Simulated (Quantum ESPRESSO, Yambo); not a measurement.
Planning a run of Yambo 5.3.0 on CaCl2 (1T monolayer). The input:

```
HF_and_locXC
gw0
dyson
ppa
em1d
rim_cut
rim_w
RandQpts= 3000000
RandGvec= 100 RL
CUTGeo= "slab z"
RandGvecW= 9 RL
EXXRLvcs= 56 Ry
VXCRLvcs= 224 Ry
Chimod= "HARTREE"
% BndsRnXp
 1 | 74 |
%
NGsBlkXp= 5.5 Ry
% LongDrXp
 1 | 1 | 0 |
%
% GbndRnge
 1 | 74 |
%
DysSolver= "n"
ExtendOut
PPAPntXp= 27.21138 eV
% QPkrange
 1 | 7 | 7 | 17 |
%
GfnQPdb= "E < ./gw2_fix/ndb.QP"
```

```sh
OMP_NUM_THREADS=1 mpirun -n 4 yambo -F gw3.in -J gw3,gw1_W -C gw3 > gw3.log
```

The stored states that it reads are on a 6×6×1 mesh. The cell holds 3 atoms: 1 Ca and 2 Cl. Its edges and angles: a = 4.131 Å, b = 4.131 Å, c = 15.000 Å, α = 90.0°, β = 90.0°, γ = 120.0°. Vacuum lies along c.

How long will it take on 4 MPI ranks of Arm Neoverse V2, shared host, and how much memory?

It took 4.1 min; on shared hardware allow 2 min to 8.1 min. Peak host memory was 2.5 GiB.

The screening grows as filled bands × empty bands × pairs of k points, times the square of the screening basis for the matrix.

[Paths, hosts, dates, memory and timing lines, banners, echoed tables and standing remarks are left out of the program output.]

[Logs are printed without paths, hosts, clocks, repeated set-up lines and the standing remarks that a program may print on its own settings, such as how far it seeks lower states.]

[Runs of the session that timed out or met a known fault of the program may be left out.]

[Hosts, paths, dates, database ids (printed as entryN), source tags and the programs' standing remarks are cut or masked in the printed files.]

[This study's Quantum ESPRESSO runs used version 7.5.]
